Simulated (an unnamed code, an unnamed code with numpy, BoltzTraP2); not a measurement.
# What limits the mobility in LiTlCl2 (invented, alpha-NaFeO2 type)

Wanted: Fröhlich constants, polaron energies and a first estimate of mobilities in LiTlCl2 (invented, alpha-NaFeO2 type). The cell was relaxed beforehand at this level; its volume lies 9.8 % under that of the starting entry.

Program: the unnamed code. Level of theory: DFT PBEsol, scalar-relativistic, plane waves, PAW. Results are calculated unless marked as measured.

## 1. The starting structure

Symmetry: R-3m, No. 166, trigonal system. Conventional cell: a = 3.864 Å, b = 3.864 Å, c = 21.264 Å, α = 90.00°, β = 90.00°, γ = 120.00°. Li has 6 Cl at 2.62 Å nearest. Nearest to Tl lie 6 Cl at 3.12 Å. Cl has 3 Li at 2.62 Å and 3 Tl at 3.12 Å nearest. Farther neighbours and most contacts between anions are not listed.

## 2. Tighter thresholds

The runs that follow take small differences, which need a base closer to rest than an ordinary relaxation gives.

File input.yaml:

```yaml
crystal:
  lattice:
    - [1.9320438649, 1.1154660455, 7.0880249863]
    - [-1.9320438649, 1.1154660455, 7.0880249863]
    - [0.0, -2.230932091, 7.0880249863]
  atoms:
    - { symbol: Li, position: [1.0, 0.0, 0.0] }
    - { symbol: Tl, position: [0.5, 0.5, 0.5] }
    - { symbol: Cl, position: [0.2691433828, 0.2691433828, 0.2691433828] }
    - { symbol: Cl, position: [0.7308566172, 0.7308566172, 0.7308566172] }
kpoints:
  mp_grid: { grid: [9, 9, 9] }
hamiltonian:
  xc: pbesol
scf:
  occupations: { method: fixed }
output:
  forces: true
  stress: true
  eigenvalues: true
relax:
  adjacent_minimum: "off"
  f_tol: 0.001
  max_steps: 60
  cell: { stress_tol: 0.01 }
```

Command:

```bash
dft run input.yaml --threads 2 --pin off --max-ram 5120MiB --backend cpu --events-out ev --progress --plain --runs-dir out
```

Numbers of over 12 decimals in the logs are rounded to 6 here.

The log of the run:

```text
[...]
cell:  # Å, volume = 91.6499 Å³
    - [1.931830, 1.115343, 7.089299]
    - [-1.931830, 1.115343, 7.089299]
    - [0, -2.230685, 7.089299]
  atoms:
    - { symbol: Li, position: [1.0, 5.551115123125783e-17, 0.0] }
    - { symbol: Tl, position: [0.5, 0.5, 0.5] }
    - { symbol: Cl, position: [0.269124, 0.269124, 0.269124] }
    - { symbol: Cl, position: [0.730876, 0.730876, 0.730876] }
[key lines of the parts left out:]
SCF converged after 7 iterations
Free energy (F): -13625.611930 eV
Fermi energy:    4.155880 eV
P = ⅓ Tr σ = -0.0008 GPa (-0.008 kbar)
```

The job ended after 13 s (2 threads of Intel Xeon Platinum 8375C at 2.90GHz (Ice Lake), shared host; peak memory 0.52 GiB; 26 s of CPU time).

Little changed from the start: no atom moved by 0.005 Å and no cell edge by 0.1 %.

Numbers from this step:

```yaml
free_energy: -13625.6119 eV
pressure: -8.26e-4 GPa
energy_per_atom: -3406.4030 eV
volume_per_atom: 22.91 Å³
vbm_k: 0.4444, 0.4444, 0.4444
cbm_k: 0, 0.4444, 0.4444
gap_on_the_ground_state_mesh: 2.173 eV
direct_gap_on_the_ground_state_mesh: 3.329 eV
```

## 3. Curvature at the band edges

Central differences along 13 directions give the curvature at each extremum. Two step lengths are used, which the caption names.

File input.yaml:

```yaml
crystal:
  lattice:
    - [1.9318301906, 1.1153426806, 7.0892986325]
    - [-1.9318301906, 1.1153426806, 7.0892986325]
    - [0.0, -2.2306853611, 7.0892986325]
  atoms:
    - { symbol: Li, position: [1.0, 0.0, 0.0] }
    - { symbol: Tl, position: [0.5, 0.5, 0.5] }
    - { symbol: Cl, position: [0.2691235704, 0.2691235704, 0.2691235704] }
    - { symbol: Cl, position: [0.7308764296, 0.7308764296, 0.7308764296] }
kpoints:
  mp_grid: { grid: [9, 9, 9] }
hamiltonian:
  xc: pbesol
scf:
  occupations: { method: gaussian, width: 0.01 }
  n_extra_bands: 10
output:
  eigenvalues: true
  eigenstates:
    kpoints:
      - [0.0, -0.5, -0.5]
      - [0.002459683, -0.502459683, -0.5]
      - [0.001420098, -0.498579902, -0.502840197]
      - [0.009026375, -0.490973625, -0.490973625]
      - [0.002743419, -0.500735097, -0.502008322]
      - [0.000735097, -0.502743419, -0.497991678]
      - [0.008121869, -0.495356647, -0.493617389]
      - [-0.004643353, -0.508121869, -0.506382611]
      [... 151 more points cut here ...]
checkpoint:
  read: start.run
  write: ck
  compress: false
  write_wavefunctions: false
  write_every: 100000
```

The log of the run:

```text
Warning: checkpoint.read: basis.xc_grid differs: saved 2, current 1 (points along each axis for each point of the dense box; where the key is left out runs that use forces, runs that use the stress, dielectric runs by a finite field, finite-displacement phonons, runs of phonons.displacement_patterns under a GGA or a meta-GGA, phonons by method: dfpt, dielectric runs by the response, runs on support functions, runs on [...]
[...]
--- Band table (eV; the first three rows and the last of 85) ---
  k-point 0: bands = [... 11 lower, 2.7248, 2.7248, 2.8561, 2.8561, 8.2937, 11.0063, 11.2471, 11.2471, ... 6 higher]
  k-point 1: bands = [... 11 lower, 2.6324, 2.6794, 2.8401, 3.2804, 8.5634, 10.3520, 11.2322, 11.3835, ... 6 higher]
  k-point 2: bands = [... 11 lower, 2.4500, 2.6042, 2.7565, 3.5797, 8.7941, 9.0293, 11.0180, 11.7456, ... 6 higher]
  k-point 84: bands = [... 11 lower, 2.5479, 2.6825, 2.9291, 4.0951, 8.1234, 10.5894, 10.6702, 11.5012, ... 6 higher]
[key lines of the parts left out:]
SCF converged after 3 iterations
Free energy (F): -13625.611934 eV
Fermi energy:    5.242510 eV
```

Wall time 7.5 s (2 threads); peak memory 0.5 GiB.

This step gave:

| Property | Result |
| --- | --- |
| gap | 2.034 eV |
| least direct gap at the extrema | 3.445 eV |

Principal masses from central differences at 0.008 and 0.03 1/Å; none where several bands meet, where no mass tensor could be fitted or where the gap at the point is too small for a parabola. Band extrema:

```
      band       point    k1      k2       k3  valleys in the zone  degeneracy  E - E_VBM (eV)  direct gap there (eV)  m1 (m_e)  m2 (m_e)  m3 (m_e)  DOS mass of one valley (m_e)  conductivity mass (m_e)  non-parabolicity (1/eV)
conduction           F     0    -0.5     -0.5                    3           1           2.034                  3.445     0.291     0.556     0.571                         0.452                    0.429                        -
   valence           T  -0.5    -0.5     -0.5                    1           1               0                  3.573     0.281      1.95      1.95                          1.02                    0.654                        -
   valence  Γ-S_0 0.62     0  0.2131  -0.2131                    6           1         -0.4065                  3.605      0.48      1.27      1.42                         0.953                    0.839                        -
```

The refined gap is 2.034 eV, 139 meV under the value on the ground-state mesh, which misses an extremum. Spin–orbit coupling is left out, and with these heavy atoms it can move the edges and change the masses.

## 4. Deformation potentials

Levels of different cells share no zero. Differences between bands need none; single edges are taken against a deep semicore band.

This step: DFT PBEsol, scalar-relativistic, plane waves, PAW (unnamed code with numpy post-processing).

This step gave:

| Quantity | Value |
| --- | --- |
| modulus for uniform scaling (Voigt) | 28.2 GPa |
| conduction volume potential | 3.583 eV, from the deepest semicore band |
| valence volume potential | 0.371 eV, from the deepest semicore band |
| longitudinal constants | 32.6, 32.6, 63.2 GPa, along x, y and z of the run's Cartesian frame, ions relaxed |
| effective acoustic potentials | 5.49, 3.19 eV, electrons and holes, as the scattering model takes them: the volume part, with a shear part where a uniaxial potential or b and d were obtained; below cubic symmetry the r.m.s. over the strain directions that were run, each counted once |
| bulk modulus | 25 GPa |
| volume deformation potential of the gap | 3.213 eV, dE_gap/dlnV |
| pressure coefficient of the gap | -170 meV/GPa |

Central differences at +-0.005; hydro per unit volume strain; mean over a degenerate set; potential at the nuclei: smooth potential under a Gaussian of 0.2 Å, mean over atoms; neither reference gives absolute potentials. Deformation, by row:

```
strain        band  point  kx (Å⁻¹)  ky (Å⁻¹)  kz (Å⁻¹)  dE/d(strain), from the electrostatic potential at the nuclei (eV)  the same from the deepest semicore band (eV)  lowest branch less the mean (eV)  highest branch less the mean (eV)
 hydro  conduction      F     0.813     0.469    -0.295                                                                  -                                         3.583                                 -                                  -
 hydro     valence      T         0         0    -0.443                                                                  -                                         0.371                                 -                                  -
    xx  conduction      F     0.813     0.469    -0.295                                                                  -                                         7.622                                 -                                  -
    xx  conduction      F         0    -0.939    -0.295                                                                  -                                         6.013                                 -                                  -
    xx     valence      T         0         0    -0.443                                                                  -                                         2.515                                 -                                  -
    zz  conduction      F     0.813     0.469    -0.295                                                                  -                                        -3.079                                 -                                  -
    zz     valence      T         0         0    -0.443                                                                  -                                        -3.747                                 -                                  -
```

One per cent more volume, by uniform scaling, moves the gap of 2.03 eV by +32 meV.

## 5. Zone-centre phonons and dielectric response

The response to fields and displacements at Γ gives ε∞, the Born charges and the optical modes.

This step: DFT PBEsol, scalar-relativistic, plane waves, PAW (unnamed code).

input.yaml, the sections that differ from step 3:

```yaml
scf:
  occupations: { method: fixed }
output:
  eigenvalues: true
phonons:
  method: dfpt
  dielectric: true
  rigid_motions: translations
# crystal, kpoints, hamiltonian: as in step 3
# checkpoint: removed
```

The log of the run:

```text
[...]
Crystal: 4 atoms, lattice volume = 91.650 Å³
Basis set: ecut = 420 eV, 1793 PW (Γ), exchange–correlation on 100×100×100 points (8 copies of the dense FFT grid, shifted against one another)
Bands: 19, of which v1, the nominal top of the filled ones, is band 15 counted from 1 (14 counted from 0)
Symmetry: 12 space group operations
k-points: 205 of 729 (irreducible under 2 space group operations, time reversal used)
[...]
optical modes at Γ + LO–TO along q̂ = [1.0000, 0.0000, 0.0000]:
      ω (cm⁻¹)  modes    IR ((D/Å)²/amu)
[...]
optical modes at Γ + LO–TO along q̂ = [0.0000, 1.0000, 0.0000]:
      ω (cm⁻¹)  modes    IR ((D/Å)²/amu)
[...]
optical modes at Γ + LO–TO along q̂ = [0.0000, 0.0000, 1.0000]:
      ω (cm⁻¹)  modes    IR ((D/Å)²/amu)
[...]
159.72      2            15.3527
        160.13      1             1.7355
        194.20      1             0.0000
        340.54      1            10.9945
[key lines of the parts left out:]
SCF converged after 9 iterations
Free energy (F): -13625.611930 eV
Fermi energy:    4.155879 eV
```

Elapsed: 5 min, on 2 threads; peak memory 1.8 GiB.

This step gave:

```yaml
point_group: -3m
```

ε∞:

```
4.11 0.00 0.00
0.00 4.11 0.00
0.00 0.00 4.46
```

ε₀ (ions relaxed, fixed cell):

```
18.00  0.00  0.00
 0.00 18.00  0.00
 0.00  0.00 29.24
```

Born charge (rows field, columns displacement) (e), principal values of the symmetric part by kind of site:

```
atom  atoms with these values    low  middle   high   mean
 Li1                        1   1.31    1.31   1.54   1.39
 Tl2                        1   1.65    1.65   2.13   1.81
 Cl3                        2  -1.83   -1.48  -1.48  -1.60
```

In full for Cl3:

```
-1.48  0.00  0.00
 0.00 -1.48  0.00
 0.00  0.00 -1.83
```

Transverse modes. Infrared lines, with heights relative to the strongest:

```
position (cm⁻¹)  label  IR intensity ((D/A)^2/amu), degenerate modes summed, relative
             64     Eu                                                             16
             81    A2u                                                             42
            108     Eg                                                            0.0
            160     Eu                                                            100
            194    A1g                                                            0.0
            262    A2u                                                             41
```

No LO-TO term; unit eigenvectors of the mass-weighted matrix. The modes at Γ (shares of kinetic energy by element, %):

```
mode  frequency (cm⁻¹)  symmetry  Li %  Tl %  Cl %
   1               0.0         -     2    72    25
   2               0.0         -     2    72    25
   3               0.0         -     2    72    25
   4              63.7        Eu     6    28    67
   5              63.7        Eu     6    28    67
   6              81.3       A2u     2    23    75
   7             108.2        Eg     0     0   100
   8             108.2        Eg     0     0   100
   9             159.7        Eu    92     0     8
  10             159.7        Eu    92     0     8
  11             194.2       A1g     0     0   100
  12             261.9       A2u    96     4     0
```

Displacements in mode 5 (63.7 cm⁻¹), the largest set to 1:
```
Li1  0.94 -0.01  0.00
Tl2 -0.38  0.00  0.00
Cl3  1.00 -0.01  0.00
Cl4  1.00 -0.01  0.00
```

Displacements in mode 8 (108.2 cm⁻¹), the largest set to 1:
```
Li1  0.00  0.00  0.00
Tl2  0.00  0.00  0.00
Cl3 -1.00  0.01  0.00
Cl4  1.00 -0.01  0.00
```

The ions raise the dielectric constant from 4.23 to 21.7, as means over the axes. At Γ itself the modes leave out the LO-TO term; with it the longitudinal polar modes lie above their transverse partners.

## 6. Polaron and mobility models

The masses and dielectric data now enter closed formulas: Feynman's polaron for polar coupling, and, with the potentials and the stiffness, relaxation times for acoustic, polar and impurity scattering.

This step: DFT PBEsol, scalar-relativistic, plane waves, PAW (unnamed code with numpy post-processing).

Numbers from this step:

```yaml
electron_hydrogenic_level: 12.4 meV, effective-mass donor or acceptor, conductivity mass and static constant
electron_bohr_radius: 26.8 Å
hole_hydrogenic_level: 18.8 meV, effective-mass donor or acceptor, conductivity mass and static constant
hole_bohr_radius: 17.6 Å
wannier_exciton_binding: 197, 7.46 meV, with eps_inf and with eps_static
```

[end of part 1 of 2]

[Launcher and loader lines and one remark on files are left out of these logs.]

[Logs are printed without paths, hosts, clocks, repeated set-up lines and the standing remarks that a program may print on its own settings, such as how far it seeks lower states.]

[Hosts, paths, dates, database ids (printed as entryN), source tags and the programs' standing remarks are cut or masked in the printed files.]
